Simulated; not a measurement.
# Simulated STM of Ni monolayer on Ta(110), started ferromagnetic, part 2 of 4

What would an STM show on Ni monolayer on Ta(110), started ferromagnetic at several biases?

Plane-wave DFT, PBE, built-in PAW (the session's first sound run).

So far. Step 2 (Relaxation): The work function of the upper face is 4.06 eV.

**3. Band densities for the images**

This step: plane-wave DFT, PBE, built-in PAW; Tersoff-Hamann images.

In the Tersoff-Hamann model the current follows the density of the states between the Fermi level and the bias, at the tip's place. That density is a faint tail, so the mesh is dense, empty bands are added and converged tightly, and narrow windows give the spectrum.

The input, input.yaml:

```yaml
crystal:
  lattice:
    - [4.6810468915, 0.0, 0.0]
    - [0.0, 3.31, 0.0]
    - [0.0, 0.0, 25.9821029176]
  atoms:
    - { symbol: Ta, position: [0.0, 0.0, 0.3271482692] }
    - { symbol: Ta, position: [0.5, 0.5, 0.3271482692] }
    - { symbol: Ta, position: [0.0, 0.5, 0.4172304097] }
    - { symbol: Ta, position: [0.5, 0.0, 0.4172304097] }
    - { symbol: Ta, position: [0.0, 0.0, 0.5070404232] }
    - { symbol: Ta, position: [0.5, 0.5, 0.5070404232] }
    - { symbol: Ta, position: [0.0, 0.5, 0.5973594098] }
    - { symbol: Ta, position: [0.5, 0.0, 0.5973594098] }
    - { symbol: Ni, position: [0.0, 0.0, 0.6685721084], spin: 3.0 }
    - { symbol: Ni, position: [0.5, 0.5, 0.6685721084], spin: 3.0 }
magnetization:
  spin_polarized: true
kpoints:
  mp_grid: { grid: [14, 18, 1] }
hamiltonian:
  xc: pbe
scf:
  occupations: { method: fermi_dirac, width: 0.05 }
  convergence: { dr2_threshold: 1.0e-09 }
  n_extra_bands: 22
efield:
  axis: 3
  dipole_correction: true
  ramp_position: 0.97
  ramp_width: 0.06
output:
  band_densities:
    - { e_range: [-0.2, 0] }
    - { e_range: [-0.7, 0] }
    - { e_range: [-1.5, 0] }
    - { e_range: [0, 0.2] }
    - { e_range: [0, 0.7] }
    - { e_range: [0, 1.5] }
    - { e_range: [-2.0, -1.8] }
    - { e_range: [-1.8, -1.6] }
    - { e_range: [-1.6, -1.4] }
    - { e_range: [-1.4, -1.2] }
    - { e_range: [-1.2, -1.0] }
    - { e_range: [-1.0, -0.8] }
    - { e_range: [-0.8, -0.6] }
    - { e_range: [-0.6, -0.4] }
    - { e_range: [-0.4, -0.2] }
    - { e_range: [0.2, 0.4] }
    - { e_range: [0.4, 0.6] }
    - { e_range: [0.6, 0.8] }
    - { e_range: [0.8, 1.0] }
    - { e_range: [1.0, 1.2] }
    - { e_range: [1.2, 1.4] }
    - { e_range: [1.4, 1.6] }
    - { e_range: [1.6, 1.8] }
    - { e_range: [1.8, 2.0] }
  band_residual_tolerance: 0.0001
  dos: { projected: true, e_range: [-5, 4] }
  write_potential: true
  write_density: true
  volumetric_format: npy
```

Command:

```console
> dft run input.yaml --threads 4 --pin off --max-ram 6144MiB --backend cpu --events-out ev --progress --plain --runs-dir out
```

Numbers of over 12 decimals in the logs are rounded to 6 here.

What it wrote:

```text
[...]
Crystal: 10 atoms, lattice volume = 402.574 Å³
Basis set: ecut = 420 eV, 7923 PW (Γ)
Bands: 92, of which v1, the nominal top of the filled ones, is band 70 counted from 1 (69 counted from 0)
Symmetry: 8 space group operations
k-points: 80 of 252
[...]
Starting moments: Σ|m| = 6 μB on 2 of 10 sites
[...]
SCF iter   1: F=—  HF=-91137.152510 eV  |F-HF|=—  |Δ(HF+E_count)|=         —  Δρ=4.53e-2 (↑4.53e-2 ↓4.16e-2)  dr2=1.01e2  dr2_m=5.48e0  M=1.436 μB ∫|m|=1.772 μB  β_m=0.47  ethr=3.10e-3  p=-0.000 e·Å  D=-1.72e-7 V/Å  ΔV_dip=0.00 eV  dr2_dipole=6.03e0  V_vac-E_F(+/−)=7.54/7.54 eV  ⟨swp⟩=8.2  Hψ=64847  notcnv=0  defer=190
[...]
SCF iter  16: F=-91133.650535 eV  HF=-91133.650535 eV  |F-HF|=4.37e-10  |Δ(HF+E_count)|=  1.46e-10  Δρ=1.83e-7 (↑1.83e-7 ↓1.17e-7)  dr2=5.53e-10  dr2_m=1.06e-11  M=-0.000 μB ∫|m|=0.000 μB  ethr=1.00e-12  p=0.062 e·Å  D=2.78e-2 V/Å  ΔV_dip=-0.72 eV  dr2_dipole=1.28e-10  V_vac-E_F(+/−)=4.06/4.79 eV  ⟨swp⟩=14.9  Hψ=74276  notcnv=0
SCF 1 converged in 16 iterations: F = -91133.650535 eV  dr2 = 5.53e-10
[...]
solved again in the potential of the output density, not every published eigenvalue holds within its bar: in spin ↑, 894 eigenvalues moved, the lowest at band 0; the one that moved furthest (k=0, band 1), published at -97.546 eV, moved by 0.00020 eV, against a bar of 0.00013 eV; in spin ↓, 894 eigenvalues moved, the lowest at band 0; the one that moved furthest (k=0, band 1), published at -97.546 eV, moved by 0.00020 [...]
[...]
WARN: The output density's exchange-correlation potential varies sharply where the density is thin. Do not read a vacuum level from v_tot or v_xc, or from such a field of the output density. On a cell that repeats whose density bears no net charge and no dipole along the vacuum's axis use v_es (v_loc + v_h of the components); under efield.dipole_correction with no amplitude use v_es + v_field, which holds any externa [...]
SCF converged after 16 iterations
Magnetization: -0.0000 μB (70.0000 up, 70.0000 down)
Absolute magnetization: 0.0000 μB (∫|ρ↑−ρ↓|, with the PAW one-centre terms)
[...]
Per-site moments (μB) at R_I (Å): [(-1.7608022130101996e-6, 1.182449), (-1.7608022130101996e-6, 1.182449), (1.940356550442356e-7, 1.180069), (1.9403565504423566e-7, 1.180069), (-2.9151655486014046e-7, 1.180069), (-2.9151655486014046e-7, 1.180069), (1.3387513500992305e-6, 1.024003), (1.3387513500992309e-6, 1.024003), (-9.92113708060446e-7, 1.024003), (-9.92113708060446e-7, 1.024003)]
Free energy (F): -91133.650535 eV
[...]
Internal energy: -91133.548377 eV  (E = F + TS)
E sigma→0 (E₀):  -91133.599456 eV
Entropy (-TS):   -0.102158 eV (-10.216 meV/atom)
Fermi energy:    5.213033 eV
Dipole field:    D = 0.027800 V/Å  (p = 0.061848 e·Å, saw-weighted, corrected)
Work function:   Φ+ = 4.0628 eV   Φ− = 4.7851 eV
[...]
--- Band table (eV; the first three rows and the last of 160) ---
  k-point 0 ↑: bands = [... 66 lower, 4.9555, 5.4828, 5.6121, 5.6862, 5.7328, 5.9389, 6.1113, 6.3878, ... 18 higher]
  k-point 1 ↑: bands = [... 66 lower, 4.9471, 5.4012, 5.5335, 5.5987, 5.7046, 5.9673, 6.0426, 6.4086, ... 18 higher]
  k-point 2 ↑: bands = [... 66 lower, 4.9244, 5.2051, 5.2069, 5.5648, 5.6200, 5.9096, 6.0435, 6.3786, ... 18 higher]
  k-point 79 ↓: bands = [... 66 lower, 4.9410, 4.9410, 5.2657, 5.2657, 5.8230, 5.8230, 6.1123, 6.1123, ... 18 higher]
--- Band densities, each state counted as filled ---
  window                                       electrons  max residual (eV)  cut levels
  e_range: [-0.2, 0]                 1.261905 + 1.261905             2.3e-6           0
  e_range: [-0.7, 0]                 5.575397 + 5.575397             2.5e-6           0
  e_range: [-1.5, 0]               13.273810 + 13.273810             2.5e-6           0
  e_range: [0, 0.2]                  1.166667 + 1.166667             6.8e-6           0
  e_range: [0, 0.7]                  3.238095 + 3.238095             4.7e-5           0
  e_range: [0, 1.5]                  5.964286 + 5.964286             5.0e-5           0
  e_range: [-2, -1.8]                1.765873 + 1.765873             1.9e-6           0
  e_range: [-1.8, -1.6]              1.658730 + 1.658730             1.9e-6           0
  e_range: [-1.6, -1.4]              2.115079 + 2.115079             2.2e-6           0
  e_range: [-1.4, -1.2]              1.841270 + 1.841270             2.2e-6           0
  e_range: [-1.2, -1]                2.099206 + 2.099206             2.1e-6           0
  e_range: [-1, -0.8]                1.845238 + 1.845238             2.3e-6           0
  e_range: [-0.8, -0.6]              1.714286 + 1.714286             2.5e-6           0
  e_range: [-0.6, -0.4]              1.702381 + 1.702381             2.4e-6           0
  e_range: [-0.4, -0.2]              1.698413 + 1.698413             2.3e-6           0
  e_range: [0.2, 0.4]                0.912698 + 0.912698             8.3e-6           0
  e_range: [0.4, 0.6]                0.753968 + 0.753968             4.7e-5           0
  e_range: [0.6, 0.8]                0.837302 + 0.837302             5.0e-5           0
  e_range: [0.8, 1]                  0.869048 + 0.869048             4.5e-5           0
  e_range: [1, 1.2]                  0.750000 + 0.750000             4.6e-5           0
  e_range: [1.2, 1.4]                0.539683 + 0.539683             5.0e-5           0
  e_range: [1.4, 1.6]                0.436508 + 0.436508             3.4e-5           0
  e_range: [1.6, 1.8]                0.551587 + 0.551587             4.8e-5           0
  e_range: [1.8, 2]                  0.551587 + 0.551587             3.9e-5           0
```

Wall time 1.7 min (4 threads of AMD EPYC 9B45 (Zen 5), shared host); peak memory 5.4 GiB; 6.6 min of CPU time.

This step gave:

```
energy at zero smearing        : -91133.5995 eV
work function, upper face      : 4.063 eV
work function, lower face      : 4.785 eV
dipole along the normal        : 0.06185 e·Å
decay constant at -0.2 V       : 1.175 Å⁻¹
decay constant at -0.7 V       : 1.191 Å⁻¹
decay constant at -1.5 V       : 1.191 Å⁻¹
decay constant at +0.2 V       : 1.094 Å⁻¹
decay constant at +0.7 V       : 1.011 Å⁻¹
decay constant at +1.5 V       : 0.9862 Å⁻¹
step between the vacuum levels : -0.7223 eV
```

Tip height over the top atom over a1 and a2. Constant current at the density 4.849e-04 e/Å^3, sample bias +0.7 V.

Values in Å, 22 rows by 16 columns, each cell a mean:
```
3.025 3.023 3.017 3.008 2.998 2.989 2.981 2.977 2.975 2.977 2.981 2.989 2.998 3.008 3.017 3.023
3.022 3.020 3.015 3.007 2.998 2.990 2.984 2.980 2.979 2.980 2.984 2.990 2.998 3.007 3.015 3.020
3.018 3.016 3.012 3.005 2.998 2.992 2.988 2.984 2.983 2.984 2.988 2.992 2.998 3.005 3.012 3.016
3.012 3.011 3.008 3.003 2.998 2.995 2.992 2.991 2.990 2.991 2.992 2.995 2.998 3.003 3.008 3.011
3.005 3.004 3.003 3.000 2.998 2.997 2.997 2.997 2.997 2.997 2.997 2.997 2.998 3.000 3.003 3.004
2.998 2.998 2.997 2.997 2.998 3.000 3.002 3.004 3.004 3.004 3.002 3.000 2.998 2.997 2.997 2.998
2.991 2.991 2.992 2.995 2.998 3.003 3.007 3.010 3.012 3.010 3.007 3.003 2.998 2.995 2.992 2.991
2.984 2.985 2.988 2.993 2.998 3.005 3.012 3.016 3.017 3.016 3.012 3.005 2.998 2.993 2.988 2.985
2.979 2.980 2.984 2.991 2.998 3.007 3.015 3.020 3.022 3.020 3.015 3.007 2.998 2.991 2.984 2.980
2.976 2.977 2.981 2.989 2.998 3.008 3.017 3.023 3.025 3.023 3.017 3.008 2.998 2.989 2.981 2.977
2.974 2.976 2.981 2.989 2.998 3.009 3.018 3.024 3.026 3.024 3.018 3.009 2.998 2.989 2.981 2.976
2.975 2.977 2.981 2.989 2.998 3.008 3.017 3.023 3.025 3.023 3.017 3.008 2.998 2.989 2.981 2.977
2.979 2.980 2.984 2.990 2.998 3.007 3.015 3.020 3.022 3.020 3.015 3.007 2.998 2.990 2.984 2.980
2.983 2.984 2.988 2.992 2.998 3.005 3.012 3.016 3.018 3.016 3.012 3.005 2.998 2.992 2.988 2.984
2.990 2.991 2.992 2.995 2.998 3.003 3.008 3.011 3.012 3.011 3.008 3.003 2.998 2.995 2.992 2.991
2.998 2.998 2.997 2.997 2.998 3.000 3.003 3.005 3.005 3.005 3.003 3.000 2.998 2.997 2.997 2.998
3.004 3.004 3.003 3.000 2.998 2.998 2.998 2.998 2.998 2.998 2.998 2.998 2.998 3.000 3.003 3.004
3.012 3.010 3.007 3.003 2.998 2.995 2.992 2.991 2.991 2.991 2.992 2.995 2.998 3.003 3.007 3.010
3.017 3.016 3.012 3.005 2.998 2.993 2.988 2.985 2.984 2.985 2.988 2.993 2.998 3.005 3.012 3.016
3.022 3.020 3.015 3.007 2.998 2.990 2.984 2.980 2.979 2.980 2.984 2.990 2.998 3.007 3.015 3.020
3.025 3.023 3.017 3.008 2.998 2.989 2.981 2.977 2.976 2.977 2.981 2.989 2.998 3.008 3.017 3.023
3.026 3.024 3.018 3.009 2.998 2.989 2.981 2.976 2.974 2.976 2.981 2.989 2.998 3.009 3.018 3.024
```
Columns: a1 from 0 to 0.938; rows upwards: a2 from 0 to 0.958.

Tip height over the top atom over a1 and a2. Constant current at the density 1.300e-03 e/Å^3, sample bias +1.5 V.

Values in Å, 22 rows by 16 columns, each cell a mean:
```
3.027 3.024 3.017 3.006 2.996 2.987 2.982 2.980 2.979 2.980 2.982 2.987 2.996 3.006 3.017 3.024
3.024 3.022 3.015 3.005 2.996 2.988 2.985 2.983 2.983 2.983 2.985 2.988 2.996 3.005 3.015 3.022
3.020 3.018 3.011 3.004 2.996 2.991 2.988 2.987 2.987 2.987 2.988 2.991 2.996 3.004 3.011 3.018
3.014 3.012 3.007 3.001 2.996 2.993 2.992 2.993 2.993 2.993 2.992 2.993 2.996 3.001 3.007 3.012
3.008 3.006 3.002 2.998 2.996 2.995 2.997 3.000 3.000 3.000 2.997 2.995 2.996 2.998 3.002 3.006
3.000 3.000 2.997 2.995 2.996 2.998 3.002 3.006 3.007 3.006 3.002 2.998 2.996 2.995 2.997 3.000
2.993 2.993 2.993 2.993 2.996 3.001 3.007 3.012 3.013 3.012 3.007 3.001 2.996 2.993 2.993 2.993
2.988 2.988 2.988 2.991 2.996 3.003 3.011 3.017 3.019 3.017 3.011 3.003 2.996 2.991 2.988 2.988
2.983 2.983 2.985 2.989 2.996 3.005 3.014 3.021 3.024 3.021 3.014 3.005 2.996 2.989 2.985 2.983
2.979 2.980 2.982 2.987 2.996 3.006 3.017 3.024 3.027 3.024 3.017 3.006 2.996 2.987 2.982 2.980
2.978 2.979 2.982 2.987 2.996 3.007 3.017 3.025 3.028 3.025 3.017 3.007 2.996 2.987 2.982 2.979
2.979 2.980 2.982 2.987 2.996 3.006 3.017 3.024 3.027 3.024 3.017 3.006 2.996 2.987 2.982 2.980
2.983 2.983 2.985 2.988 2.996 3.005 3.015 3.021 3.024 3.021 3.015 3.005 2.996 2.988 2.985 2.983
2.987 2.987 2.988 2.990 2.996 3.004 3.011 3.018 3.020 3.018 3.011 3.004 2.996 2.990 2.988 2.987
2.993 2.993 2.992 2.993 2.996 3.001 3.007 3.012 3.014 3.012 3.007 3.001 2.996 2.993 2.992 2.993
3.000 2.999 2.997 2.995 2.996 2.998 3.002 3.007 3.008 3.007 3.002 2.998 2.996 2.995 2.997 2.999
3.007 3.006 3.002 2.998 2.996 2.995 2.997 3.000 3.001 3.000 2.997 2.995 2.996 2.998 3.002 3.006
3.013 3.012 3.007 3.001 2.996 2.993 2.993 2.993 2.993 2.993 2.993 2.993 2.996 3.001 3.007 3.012
3.019 3.017 3.011 3.003 2.996 2.991 2.988 2.988 2.988 2.988 2.988 2.991 2.996 3.003 3.011 3.017
3.024 3.021 3.014 3.005 2.996 2.988 2.985 2.983 2.983 2.983 2.985 2.988 2.996 3.005 3.014 3.021
3.027 3.024 3.017 3.006 2.996 2.987 2.982 2.980 2.980 2.980 2.982 2.987 2.996 3.006 3.017 3.024
3.028 3.025 3.017 3.007 2.996 2.987 2.982 2.979 2.978 2.979 2.982 2.987 2.996 3.007 3.017 3.025
```
Columns: a1 from 0 to 0.938; rows upwards: a2 from 0 to 0.958.

Tip height over the top atom over a1 and a2. Constant current at the density 5.898e-05 e/Å^3, sample bias -0.2 V.

Ten even steps from '_' (2.958 Å) to '@' (3.056 Å):
```
@@@@##++--..__________..--++##@@
@@%%##++--..__________..--++##%%
%%%%**==--..............--==**%%
####**==--::::::::::::::--==**##
****++--::::----==----::::--++**
++++==--::--==++++++==--::--==++
==----::::--++******++--::::----
::::::::--==**######**==--::::::
........--==**%%%%%%**==--......
______..--++##%%@@%%##++--..____
______..--++##@@@@@@##++--..____
______..--++##@@@@@@##++--..____
______..--++##@@@@@@##++--..____
______..--++##%%@@%%##++--..____
........--==**%%%%%%**==--......
::::::::--==**######**==--::::::
==----::::--++******++--::::----
++++==--::--==++++++==--::--==++
****++--::::----==----::::--++**
####**==--::::::::::::::--==**##
%%%%**==--..............--==**%%
@@%%##++--..__________..--++##%%
@@@@##++--..__________..--++##@@
@@@@##++--..__________..--++##@@
```
Columns: a1 from 0 to 0.938; rows upwards: a2 from 0 to 0.958.

Tip height over the top atom over a1 and a2. Constant current at the density 3.374e-04 e/Å^3, sample bias -1.5 V, tip polarisation 0.4 along the up spin.

Ten even steps from '_' (2.953 Å) to '@' (3.040 Å):
```
@@@@%%##++--..______..--++##%%@@
@@@@%%##++--::..__..::--++##%%@@
%%%%##**++==::......::==++**##%%
######**++==--::::::--==++**####
******++++======--======++++****
++++++++++++++++++++++++++++++++
--======++++**********++++======
::::--==++**##########**++==--::
....::==++**##%%%%%%##**++==::..
__..::--++##%%@@@@@@%%##++--::..
____..--++##%%@@@@@@%%##++--..__
____..--++##%%@@@@@@%%##++--..__
____..--++##%%@@@@@@%%##++--..__
__..::--++##%%@@@@@@%%##++--::..
....::==++**##%%%%%%##**++==::..
::::--==++**##########**++==--::
--======++++**********++++======
++++++++++++++++++++++++++++++++
******++++======--======++++****
######**++==--::::::--==++**####
%%%%##**++==::......::==++**##%%
@@@@%%##++--::..__..::--++##%%@@
@@@@%%##++--..______..--++##%%@@
@@@@%%##++--..______..--++##%%@@
```
Columns: a1 from 0 to 0.938; rows upwards: a2 from 0 to 0.958.

Density over a1 and a2. Constant height 4.5 Å over the top atom, sample bias +1.5 V.

Ten even steps from '_' (6.84 × 1e-5 e/Å³) to '@' (6.94 × 1e-5 e/Å³):
```
@@@@@@%%**==::..__..::==**%%@@@@
@@@@@@%%**==--......--==**%%@@@@
@@@@@@##**++==::::::==++**##@@@@
%%%%%%##**++====--====++**##%%%%
########****++++++++++****######
********************************
++++++****##############****++++
--====++**##%%%%%%%%%%##**++====
::::==++**##@@@@@@@@@@##**++==::
....--==**%%@@@@@@@@@@%%**==--..
__..::==**%%@@@@@@@@@@%%**==::..
____::==**%%@@@@@@@@@@%%**==::__
__..::==**%%@@@@@@@@@@%%**==::..
....--==**%%@@@@@@@@@@%%**==--..
::::==++**##@@@@@@@@@@##**++==::
--====++**##%%%%%%%%%%##**++====
++++++****##############****++++
********************************
########****++++++++++****######
%%%%%%##**++====--====++**##%%%%
@@@@@@##**++==::::::==++**##@@@@
@@@@@@%%**==--......--==**%%@@@@
@@@@@@%%**==::..__..::==**%%@@@@
@@@@@@%%**==::______::==**%%@@@@
```
Columns: a1 from 0 to 0.938; rows upwards: a2 from 0 to 0.958.

Local density of states 4 A over the top atom against energy, zero at the Fermi level; values in e/(Å³ eV):

| energy (eV) | mean over the cell | over the first top atom | over the second top atom | over Ni (atom 9) | over Ta (atom 7) |
| --- | --- | --- | --- | --- | --- |
| -1.90 | 1.1e-5 | 1.0e-5 | 1.0e-5 | 1.0e-5 | 1.1e-5 |
| -1.70 | 1.9e-5 | 1.8e-5 | 1.8e-5 | 1.8e-5 | 2.0e-5 |
| -1.50 | 1.2e-5 | 1.1e-5 | 1.1e-5 | 1.1e-5 | 1.3e-5 |
| -1.30 | 5.0e-5 | 5.1e-5 | 5.1e-5 | 5.1e-5 | 4.9e-5 |
| -1.10 | 2.2e-5 | 2.2e-5 | 2.2e-5 | 2.2e-5 | 2.1e-5 |
| -0.90 | 1.0e-5 | 9.4e-6 | 9.4e-6 | 9.4e-6 | 1.1e-5 |
| -0.70 | 7.1e-6 | 7.7e-6 | 7.7e-6 | 7.7e-6 | 6.9e-6 |
| -0.50 | 1.1e-5 | 1.3e-5 | 1.3e-5 | 1.3e-5 | 1.0e-5 |
| -0.30 | 2.1e-5 | 2.2e-5 | 2.2e-5 | 2.2e-5 | 2.1e-5 |
| -0.10 | 2.9e-5 | 3.0e-5 | 3.0e-5 | 3.0e-5 | 2.8e-5 |
| 0.10 | 2.9e-5 | 2.9e-5 | 2.9e-5 | 2.9e-5 | 2.9e-5 |
| 0.30 | 2.3e-5 | 2.3e-5 | 2.3e-5 | 2.3e-5 | 2.4e-5 |
| 0.50 | 1.2e-4 | 1.2e-4 | 1.2e-4 | 1.2e-4 | 1.2e-4 |
| 0.70 | 3.0e-4 | 3.1e-4 | 3.1e-4 | 3.1e-4 | 2.9e-4 |
| 0.90 | 1.7e-4 | 1.7e-4 | 1.7e-4 | 1.7e-4 | 1.6e-4 |
| 1.10 | 1.8e-4 | 1.8e-4 | 1.8e-4 | 1.8e-4 | 1.8e-4 |
| 1.30 | 5.7e-5 | 5.7e-5 | 5.7e-5 | 5.7e-5 | 5.8e-5 |
| 1.50 | 2.2e-4 | 2.2e-4 | 2.2e-4 | 2.2e-4 | 2.2e-4 |
| 1.70 | 7.7e-4 | 7.8e-4 | 7.8e-4 | 7.8e-4 | 7.7e-4 |
| 1.90 | 1.5e-4 | 1.5e-4 | 1.5e-4 | 1.5e-4 | 1.5e-4 |

(Continued in part 3 of 4.)

[Logs are printed without paths, hosts, clocks, repeated set-up lines and the standing remarks that a program may print on its own settings, such as how far it seeks lower states.]

[Hosts, paths, dates, database ids (printed as entryN), source tags and the programs' standing remarks are cut or masked in the printed files.]
